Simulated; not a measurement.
# linear Pd-S chain: one bond drawn out

Aim: how does the conductance of a linear Pd-S chain fall as one bond is opened?

Main program and level: unnamed code; DFT PBE, plane waves, PAW; relaxation of a chain's period, in the first sound run; inputs show where later runs differ.

### Step 1. The structure

The cell holds 2 atoms: 1 Pd and 1 S. Its edges and angles: a = 7.500 Å, b = 7.500 Å, c = 4.734 Å, α = 90.0°, β = 90.0°, γ = 90.0°. Vacuum lies along a and b. The structure's axis is c.

### Step 2. Relaxation of atoms and period

Band widths follow the bond lengths, so the chain is relaxed first. The atoms and the third cell vector are free; the box across stays fixed as vacuum. Moments are seeded so that a magnetic state can form if it lies lower. A Fermi-Dirac smearing is set since the result may be a metal. The pressure printed is a third of the stress's trace over the whole box, vacuum included; only the stress along the axis is relaxed.

Input file input.yaml:

```yaml
crystal:
  lattice:
    - [7.5, 0.0, 0.0]
    - [0.0, 7.5, 0.0]
    - [0.0, 0.0, 4.7336]
  atoms:
    - { symbol: Pd, position: [0.5, 0.5, 0.0], spin: 0.6 }
    - { symbol: S, position: [0.5, 0.5, 0.5] }
magnetization:
  spin_polarized: true
kpoints:
  mp_grid: { grid: [1, 1, 17] }
scf:
  occupations: { method: fermi_dirac, width: 0.05 }
hamiltonian:
  xc: pbe
relax:
  cell: { fix: [a, b, alpha, beta, gamma] }
  max_steps: 60
```

Command:

```
> dft run input.yaml --threads 4 --pin off --max-ram 8192MiB --backend cpu --events-out ev --progress --plain --runs-dir out
```

Numbers of over 12 decimals in the logs are rounded to 6 here.

Log:

```text
Engine: dft, x86_64-unknown-linux-gnu
Pseudopotentials: kind: paw
Pseudopotential: Pd, paw, valence charge 18, recommended cutoff 420 eV (normal), Pd.paw
Pseudopotential: S, paw, valence charge 6, recommended cutoff 420 eV (normal), S.paw
Functional definition: PBE
  parameter kappa = 0.804
  parameter beta = 0.066725
  exchange = pbe_x(kappa = kappa, mu = beta*pi^2/3)
  correlation = pbe_c(beta = beta)
Crystal: 2 atoms, lattice volume = 266.265 Å³
Basis set: ecut = 420 eV, 5207 PW (Γ), exchange–correlation on 108×108×64 points (8 copies of the dense FFT grid, shifted against one another)
Bands: 17, of which v1, the nominal top of the filled ones, is band 12 counted from 1 (11 counted from 0)
Symmetry: 16 space group operations
Space group: P4/mmm (ITA 123), of the structure as read, at distance tolerance 6.4e-5 Å
Magnetic group: BNS 123.339 (UNI 999), of the structure as read, at distance tolerance 6.4e-5 Å
k-points: 9 of 17
Non-local potential: Pd, projectors of the file, l = 0: 2, l = 1: 2, l = 2: 2, l = 3: 1
Non-local potential: S, projectors of the file, l = 0: 2, l = 1: 2, l = 2: 2
PAW form: soft (Blöchl's): semilocal exchange-correlation on the pseudo side does not see the compensation charge
PAW one-centre angular grid: Pd, 590 points (default); XC on 64 Gauss nodes
PAW one-centre angular grid: S, 110 points (default); XC on 64 Gauss nodes
Initial density: superposition of atomic densities (neutral atoms: chi_scale 0, normalization atom)
Starting moments: Σ|m| = 0.6 μB on 1 of 2 sites
Initial wavefunctions: pseudopotential atomic-orbital guess
Functional: x = pbe(κ = 0.804, μ = 0.219515), c = pbe(β = 0.066725)
SCF iter   1: F=—  HF=-7876.278106 eV  |F-HF|=—  |Δ(HF+E_count)|=         —  Δρ=3.40e-2 (↑3.40e-2 ↓3.32e-2)  dr2=2.04e1  dr2_m=1.54e-2  M=0.760 μB ∫|m|=0.761 μB  β_m=1.00  ethr=3.10e-3  ⟨swp⟩=6.0  Hψ=1663  notcnv=0
preconditioner: auto → LDOS  [metal: Δε(μ)=0.067 eV  Ē_g=6.850 eV  σ=0.050 eV  W_gap=0.31  n_scr=30 (ndim 8)  ℏωp=9.1 eV  f_vac=0.716  D(μ)=7.29/eV (n_scr^D=46)]
spin=Collinear: LDOS preconditioning applied to the charge; magnetization (m = ρ↑ − ρ↓) channel mixes plain (no charge-response kernel on spin).
SCF iter   2: F=—  HF=-7874.789968 eV  |F-HF|=—  |Δ(HF+E_count)|=    1.49e0  Δρ=2.71e-2 (↑2.06e-2 ↓2.71e-2)  dr2=1.24e1  dr2_m=3.85e-2  M=1.101 μB ∫|m|=1.102 μB  β_m=1.00  ethr=3.10e-3  ⟨swp⟩=2.1  Hψ=663  notcnv=0
SCF iter   3: F=—  HF=-7873.065449 eV  |F-HF|=—  |Δ(HF+E_count)|=    1.72e0  Δρ=1.23e-2 (↑1.23e-2 ↓5.42e-3)  dr2=1.48e0  dr2_m=8.27e-2  M=0.815 μB ∫|m|=0.815 μB  β_m=0.30  ethr=3.10e-3  ⟨swp⟩=3.7  Hψ=659  notcnv=0
SCF iter   4: F=—  HF=-7872.915658 eV  |F-HF|=—  |Δ(HF+E_count)|=   1.50e-1  Δρ=9.23e-3 (↑9.23e-3 ↓5.62e-3)  dr2=2.82e-1  dr2_m=9.35e-2  M=0.589 μB ∫|m|=0.590 μB  β_m=0.30  ethr=3.10e-3  ⟨swp⟩=2.0  Hψ=522  notcnv=0
SCF iter   5: F=—  HF=-7872.936083 eV  |F-HF|=—  |Δ(HF+E_count)|=   2.04e-2  Δρ=7.04e-3 (↑7.04e-3 ↓4.31e-3)  dr2=7.74e-2  dr2_m=7.22e-2  M=0.475 μB ∫|m|=0.476 μB  β_m=0.30  ethr=1.17e-3  ⟨swp⟩=3.1  Hψ=547  notcnv=0
SCF iter   6: F=—  HF=-7872.941423 eV  |F-HF|=—  |Δ(HF+E_count)|=   5.34e-3  Δρ=5.63e-3 (↑4.06e-3 ↓5.63e-3)  dr2=5.19e-2  dr2_m=5.34e-2  M=0.395 μB ∫|m|=0.397 μB  β_m=0.30  ethr=3.23e-4  ⟨swp⟩=2.8  Hψ=650  notcnv=0
SCF iter   7: F=—  HF=-7872.943641 eV  |F-HF|=—  |Δ(HF+E_count)|=   2.22e-3  Δρ=3.20e-3 (↑3.20e-3 ↓3.17e-3)  dr2=4.51e-3  dr2_m=2.15e-2  M=0.438 μB ∫|m|=0.439 μB  β_m=0.30  ethr=2.16e-4  ⟨swp⟩=2.0  Hψ=386  notcnv=0
SCF iter   8: F=—  HF=-7872.946906 eV  |F-HF|=—  |Δ(HF+E_count)|=   3.27e-3  Δρ=2.93e-3 (↑2.42e-3 ↓2.93e-3)  dr2=5.62e-3  dr2_m=1.70e-2  M=0.385 μB ∫|m|=0.386 μB  β_m=0.30  ethr=1.88e-5  ⟨swp⟩=2.0  Hψ=590  notcnv=0
SCF iter   9: F=—  HF=-7872.948995 eV  |F-HF|=—  |Δ(HF+E_count)|=   2.09e-3  Δρ=2.13e-3 (↑1.91e-3 ↓2.13e-3)  dr2=1.20e-3  dr2_m=9.81e-3  M=0.374 μB ∫|m|=0.375 μB  β_m=0.30  ethr=1.88e-5  ⟨swp⟩=2.0  Hψ=346  notcnv=0
Mixer restart at iter 9: flushing history
spin-set hold released at iteration 9 (site moments contracting): the magnetisation degrees of freedom join the quasi-Newton model from the next iteration; the mixer history was flushed
SCF iter  10: F=—  HF=-7872.950594 eV  |F-HF|=—  |Δ(HF+E_count)|=   1.60e-3  Δρ=1.81e-3 (↑1.55e-3 ↓1.81e-3)  dr2=1.58e-3  dr2_m=6.70e-3  M=0.352 μB ∫|m|=0.353 μB  β_m=0.47  ethr=4.99e-6  ⟨swp⟩=1.9  Hψ=332  notcnv=0
SCF iter  11: F=—  HF=-7872.953528 eV  |F-HF|=—  |Δ(HF+E_count)|=   2.93e-3  Δρ=8.15e-4 (↑4.86e-4 ↓8.15e-4)  dr2=1.75e-3  dr2_m=8.58e-4  M=0.274 μB ∫|m|=0.274 μB  β_m=0.82  ethr=4.99e-6  ⟨swp⟩=2.0  Hψ=529  notcnv=0
SCF iter  12: F=—  HF=-7872.953852 eV  |F-HF|=—  |Δ(HF+E_count)|=   3.24e-4  Δρ=1.06e-4 (↑1.06e-4 ↓8.54e-5)  dr2=4.50e-5  dr2_m=7.40e-6  M=0.213 μB ∫|m|=0.214 μB  β_m=0.76  ethr=4.99e-6  ⟨swp⟩=2.3  Hψ=464  notcnv=0
SCF iter  13: F=—  HF=-7872.953842 eV  |F-HF|=—  |Δ(HF+E_count)|=   1.02e-5  Δρ=5.40e-5 (↑5.40e-5 ↓4.30e-5)  dr2=2.03e-5  dr2_m=1.61e-6  M=0.208 μB ∫|m|=0.208 μB  β_m=0.71  ethr=1.87e-7  ⟨swp⟩=2.0  Hψ=616  notcnv=0
SCF iter  14: F=—  HF=-7872.953843 eV  |F-HF|=—  |Δ(HF+E_count)|=   1.11e-6  Δρ=1.90e-5 (↑1.87e-5 ↓1.90e-5)  dr2=5.67e-7  dr2_m=7.39e-7  M=0.206 μB ∫|m|=0.207 μB  β_m=0.85  ethr=8.46e-8  ⟨swp⟩=2.8  Hψ=513  notcnv=0
SCF iter  15: F=—  HF=-7872.953845 eV  |F-HF|=—  |Δ(HF+E_count)|=   1.75e-6  Δρ=7.19e-6 (↑5.65e-6 ↓7.19e-6)  dr2=2.93e-8  dr2_m=9.81e-8  M=0.204 μB ∫|m|=0.204 μB  β_m=0.93  ethr=4.17e-10  ⟨swp⟩=3.0  Hψ=1215  notcnv=0
SCF iter  16: F=—  HF=-7872.953845 eV  |F-HF|=—  |Δ(HF+E_count)|=   2.31e-7  Δρ=3.30e-6 (↑3.30e-6 ↓3.08e-6)  dr2=9.22e-9  dr2_m=2.26e-8  M=0.203 μB ∫|m|=0.203 μB  β_m=0.96  ethr=1.22e-10  ⟨swp⟩=4.0  Hψ=947  notcnv=0
SCF iter  17: F=—  HF=-7872.953845 eV  |F-HF|=—  |Δ(HF+E_count)|=   4.72e-8  Δρ=8.93e-7 (↑8.60e-7 ↓8.93e-7)  dr2=1.23e-9  dr2_m=1.62e-9  M=0.202 μB ∫|m|=0.202 μB  β_m=0.98  ethr=3.84e-11  ⟨swp⟩=4.0  Hψ=932  notcnv=0
SCF iter  18: F=—  HF=-7872.953845 eV  |F-HF|=—  |Δ(HF+E_count)|=   2.82e-9  Δρ=3.29e-7 (↑3.24e-7 ↓3.29e-7)  dr2=1.36e-10  dr2_m=2.38e-10  M=0.202 μB ∫|m|=0.202 μB  β_m=0.99  ethr=5.11e-12  ⟨swp⟩=3.0  Hψ=793  notcnv=0
SCF iter  19: F=-7872.953845 eV  HF=-7872.953845 eV  |F-HF|=1.82e-12  |Δ(HF+E_count)|=  4.53e-10  Δρ=1.08e-7 (↑7.40e-8 ↓1.08e-7)  dr2=2.43e-11  dr2_m=1.40e-11  M=0.202 μB ∫|m|=0.202 μB  ethr=1.00e-12  ⟨swp⟩=3.0  Hψ=660  notcnv=0
SCF 1 converged in 19 iterations: F = -7872.953845 eV  dr2 = 2.43e-11
  greatest PAW one-centre occupation: 0.999 electrons in one spin orbital (limit 2), on the Pd atom at site 0 (counted from 0), in its partial waves of l = 0
[...]
iter 9 did not close the SCF: its close was put off for a magnetic moment that had not settled (scf_convergence_deferred on its scf_iter line)
SCF iter   9: F=-7873.527181 eV  HF=-7873.527181 eV  |F-HF|=2.02e-9  |Δ(HF+E_count)|=   1.82e-7  Δρ=1.69e-6 (↑1.08e-6 ↓1.69e-6)  dr2=2.26e-9  dr2_m=3.62e-9  M=0.000 μB ∫|m|=0.001 μB  β_m=0.99  ethr=7.18e-11  ⟨swp⟩=1.8  Hψ=1035  notcnv=0
iter 10 did not close the SCF: its close was put off for a magnetic moment that had not settled (scf_convergence_deferred on its scf_iter line)
SCF iter  10: F=-7873.527181 eV  HF=-7873.527181 eV  |F-HF|=1.96e-10  |Δ(HF+E_count)|=   1.48e-8  Δρ=2.62e-7 (↑2.62e-7 ↓2.01e-7)  dr2=3.08e-10  dr2_m=7.13e-11  M=0.000 μB ∫|m|=0.000 μB  β_m=0.99  ethr=9.43e-12  ⟨swp⟩=1.2  Hψ=930  notcnv=0
SCF iter  11: F=-7873.527181 eV  HF=-7873.527181 eV  |F-HF|=2.11e-10  |Δ(HF+E_count)|=  1.55e-10  Δρ=1.60e-7 (↑1.17e-7 ↓1.60e-7)  dr2=2.35e-10  dr2_m=4.61e-12  M=0.000 μB ∫|m|=0.000 μB  ethr=1.28e-12  ⟨swp⟩=1.0  Hψ=884  notcnv=0
the starting moments were not kept: the SCF closed with an absolute magnetisation of 7.6e-6 μB, where they sum to 0.6 μB in size (1 site). That is at most 0.1 of that sum. Measured as dr2_m measures the in/out step, that magnetisation stands 1.4e-11 eV from none, at or under the dr2_threshold of 2.0e-7 eV: it is no larger than a step whose dr2_m would equal this threshold.
SCF 3 converged in 11 iterations: F = -7873.527181 eV  dr2 = 2.35e-10
relax step   3: F+E_penalty+E_count = -7873.52718112 eV  Δ(F+E_penalty+E_count) = -1.633e-1 eV  max|allowed force component| = 2.524e-29 eV/Å  Δτ_max = 0.0000 Å  P = +0.108 GPa  Ω = 240.304 Å³  energy of the carried Pulay correction = +1.393e-3 eV  fix = [a, b, alpha, beta, gamma]  reactions: a -0.020, b -0.020 GPa  (11 SCF iters, dr2 threshold 2.00e-7 eV, accepted)
[...]
relax step   4: F+E_penalty+E_count = -7873.52804947 eV  Δ(F+E_penalty+E_count) = -8.684e-4 eV  max|allowed force component| = 2.445e-29 eV/Å  Δτ_max = 0.0000 Å  P = -0.029 GPa  Ω = 241.243 Å³  energy of the carried Pulay correction = +1.342e-3 eV  fix = [a, b, alpha, beta, gamma]  reactions: a -0.019, b -0.019 GPa  (9 SCF iters, dr2 threshold 2.00e-7 eV, accepted)
Basis set: ecut = 420 eV, 4679 PW (Γ), exchange–correlation on 108×108×60 points (8 copies of the dense FFT grid, shifted against one another)
Initial wavefunctions: pseudopotential atomic-orbital guess (no wavefunctions were taken with the density)
iter 1 solved again at ethr=6.55e-7 eV; its pass at ethr=3.10e-3 eV (dr2=1.57e-4 eV) is discarded
SCF iter   1: F=—  HF=-7873.526374 eV  |F-HF|=—  |Δ(HF+E_count)|=         —  Δρ=7.71e-5 (↑7.71e-5 ↓7.71e-5)  dr2=8.81e-6  dr2_m=1.32e-11  M=-0.000 μB ∫|m|=0.000 μB  β_m=0.30  ethr=6.55e-7  ⟨swp⟩=3.0  Hψ=2504  notcnv=0
preconditioner: auto → Resta (q_TF=auto, 1.857 Å⁻¹)  ε∞=2.3  [insulator: Δε(μ)=0.221 eV  Ē_g=8.473 eV  σ=0.050 eV  W_gap=0.68  n_scr=22 (ndim 8)  ℏωp=9.6 eV  f_vac=0.709  D(μ)=2.28/eV (n_scr^D=8)  ε∞_Penn≈2.3  vacuum switching on, ρ_ref=5.2e-3 e/Å³]
spin=Collinear: Resta preconditioning applied to the charge; magnetization (m = ρ↑ − ρ↓) channel mixes plain (no charge-response kernel on spin).
SCF iter   2: F=—  HF=-7873.526382 eV  |F-HF|=—  |Δ(HF+E_count)|=   7.64e-6  Δρ=5.22e-5 (↑5.22e-5 ↓5.22e-5)  dr2=3.98e-6  dr2_m=1.08e-11  M=-0.000 μB ∫|m|=0.000 μB  β_m=0.57  ethr=3.67e-8  ⟨swp⟩=2.2  Hψ=490  notcnv=0
SCF iter   3: F=—  HF=-7873.526387 eV  |F-HF|=—  |Δ(HF+E_count)|=   4.89e-6  Δρ=1.76e-5 (↑1.76e-5 ↓1.76e-5)  dr2=4.09e-6  dr2_m=8.31e-12  M=-0.000 μB ∫|m|=0.000 μB  β_m=0.43  ethr=1.66e-8  ⟨swp⟩=2.9  Hψ=518  notcnv=0
SCF iter   4: F=—  HF=-7873.526383 eV  |F-HF|=—  |Δ(HF+E_count)|=   4.20e-6  Δρ=4.58e-6 (↑4.58e-6 ↓4.58e-6)  dr2=4.14e-8  dr2_m=7.57e-12  M=-0.000 μB ∫|m|=0.000 μB  β_m=0.55  ethr=1.66e-8  ⟨swp⟩=2.3  Hψ=436  notcnv=0
SCF iter   5: F=—  HF=-7873.526256 eV  |F-HF|=—  |Δ(HF+E_count)|=   1.26e-4  Δρ=1.19e-6 (↑1.18e-6 ↓1.19e-6)  dr2=3.13e-9  dr2_m=5.50e-12  M=-0.000 μB ∫|m|=0.000 μB  β_m=0.64  ethr=1.73e-10  ⟨swp⟩=2.5  Hψ=501  notcnv=0
SCF iter   6: F=—  HF=-7873.526256 eV  |F-HF|=—  |Δ(HF+E_count)|=   3.58e-9  Δρ=1.15e-7 (↑1.10e-7 ↓1.15e-7)  dr2=6.12e-11  dr2_m=4.07e-12  M=-0.000 μB ∫|m|=0.000 μB  β_m=0.79  ethr=1.30e-11  ⟨swp⟩=2.8  Hψ=544  notcnv=0
SCF iter   7: F=-7873.526256 eV  HF=-7873.526256 eV  |F-HF|=3.64e-12  |Δ(HF+E_count)|=   2.86e-8  Δρ=4.81e-8 (↑4.81e-8 ↓4.08e-8)  dr2=1.81e-12  dr2_m=2.72e-12  M=-0.000 μB ∫|m|=0.000 μB  ethr=1.00e-12  ⟨swp⟩=6.0  Hψ=1302  notcnv=0
the starting moments were not kept: the SCF closed with an absolute magnetisation of 1.3e-5 μB, where they sum to 0.6 μB in size (1 site). That is at most 0.1 of that sum.
SCF 5 converged in 7 iterations: F = -7873.526256 eV  dr2 = 1.81e-12
relax step   5: F+E_penalty+E_count = -7873.52625635 eV  Δ(F+E_penalty+E_count) = +1.793e-3 eV  max|allowed force component| = 9.466e-29 eV/Å  Δτ_max = 0.0000 Å  P = -0.027 GPa  Ω = 241.243 Å³  fix = [a, b, alpha, beta, gamma]  reactions: a -0.018, b -0.018 GPa  stress off target by 4.47e-2 GPa on what of the cell is left free  SCF on the basis re-selected at this cell (its energy is not comparable with the rows above)  (7 SCF iters)
basis re-selected at this cell: Δ(F+E_penalty+E_count) = +1.793e-3 eV, ΔP = +0.002 GPa vs the last step (what re-selecting the basis moved, of the pressure what is left beyond the Pulay correction that the steps carried, after the strain that the cell walked since its last selection, with what the two solves' SCF thresholds leave and, on support functions, any second-order correction that the steps lacked; it is no measure of the basis error at this ecutwfc). The dense FFT grid was sized anew with the basis: this SCF ran on 54×54×30 points, the steps before it on 54×54×32, so part of this shift can come from that change (see relax.cell in the input reference). [rest of the remark cut]
SCF converged after 7 iterations
Magnetization: -0.0000 μB (12.0000 up, 12.0000 down)
Absolute magnetization: 0.0000 μB (∫|ρ↑−ρ↓|, with the PAW one-centre terms)
Spin contamination: 0.0000 ħ² per cell (⟨S²⟩ above its minimum at these occupations)
Per-site moments (μB) at R_I (Å): [(-5.3616917701173965e-6, 0.884558), (-2.2757327172988604e-7, 0.884558)]
Free energy (F): -7873.526256 eV
Harris-Foulkes:  -7873.526256 eV  (|F-HF|=3.64e-12)
Internal energy: -7873.506519 eV  (E = F + TS)
E sigma→0 (E₀):  -7873.516388 eV
Entropy (-TS):   -0.019737 eV (-9.869 meV/atom)
Fermi energy:    -3.542400 eV
--- Per-component energies (eV) ---
  E_band       = -604.910895
  E_kinetic    = 617.722367
  E_local      = -6063.239802  (includes V_loc(G=0)·N_el)
  E_nonlocal   = 245.556716
  E_hartree    = 2612.157810
  E_xc         = -262.689046
  E_vxc        = -294.634425  (∫ρ·V_xc dr)
  E_paw        = -4350.610587  (= ΣΔE_a)
  E_vpaw       = -334.631617  (= ΣTr[D̂ρ^β])
  E_aug_tail   = 0.000212  (compensation charges beyond the density's cutoff)
  E_ewald      = -672.404187
  E_smearing   = -0.019737  (= −TS)
  E_closure    = -0.000000  (closes the sum)
  Σ components = -7873.526256   (vs F -7873.526256, Δ=0.00e0)
--- Forces (eV/Å), atoms counted from 1 ---
  atom   1  Pd     0.00000000    -0.00000000     0.00000000
  atom   2  S      0.00000000     0.00000000     0.00000000
  max |Σ_I F_I| component: 2.15e-28 eV/Å
--- Stress (GPa, compression-positive) ---
       -0.017529       0.000000       0.000000
        0.000000      -0.017529       0.000000
        0.000000       0.000000      -0.044684
  P = ⅓ Tr σ = -0.0266 GPa (-0.266 kbar)
--- Relaxed structure (4 steps of the walk, 4 accepted, 1 SCFs on fresh bases) ---
  F+E_penalty+E_count = -7873.52625635 eV   max|allowed force component| = 9.466e-29 eV/Å   (the final SCF, on the basis selected at the relaxed cell)
  cell:  # Å, volume = 241.2430 Å³
    - [7.5, 0.0, 0.0]
    - [0.0, 7.5, 0.0]
    - [0.0, 0.0, 4.288764]
  atoms:
    - { symbol: Pd, position: [0.5, 0.5, 0.0] }
    - { symbol: S, position: [0.5, 0.5, 0.5] }
```

Elapsed: 6.3 s, on 4 threads of Intel Xeon Platinum 8488C (Sapphire Rapids), shared host; peak memory 0.6 GiB.

Relaxation path:

```csv
step,energy less that of the first step (eV),largest force component (eV/Å),pressure (GPa),volume (Å³)
1,0.0000,0.0000,-1.98,266.26
2,-0.4100,0.0000,-1.31,253.28
3,-0.5733,0.0000,0.11,240.30
4,-0.5742,0.0000,-0.03,241.24
5*,-0.5724,0.0000,-0.03,241.24
```

Relaxation steps marked * repeat the geometry before them on a plane-wave basis chosen anew for their cell, so energy and pressure can jump there.

The run keeps the 16 symmetry operations that it works with, so distortions that break them were not tested.

```csv
cell as run,before,after,change
c (Å),4.734,4.289,-9.4 %
```

The relaxed structure:

```xyz
2
Lattice="7.5000 0.0000 0.0000 0.0000 7.5000 0.0000 0.0000 0.0000 4.2888" Properties=species:S:1:pos:R:3
Pd    3.7500    3.7500    0.0000
S     3.7500    3.7500    2.1444
```

Numbers from this step:

| Item | Value |
| --- | --- |
| energy at zero smearing | -7873.5164 eV |
| cell length along the wire | 4.289 Å |

The cell's length comes to 4.289 Å with no moment.

(Continued in part 2 of 4.)

[Logs are printed without paths, hosts, clocks, repeated set-up lines and the standing remarks that a program may print on its own settings, such as how far it seeks lower states.]

[Hosts, paths, dates, database ids (printed as entryN), source tags and the programs' standing remarks are cut or masked in the printed files.]
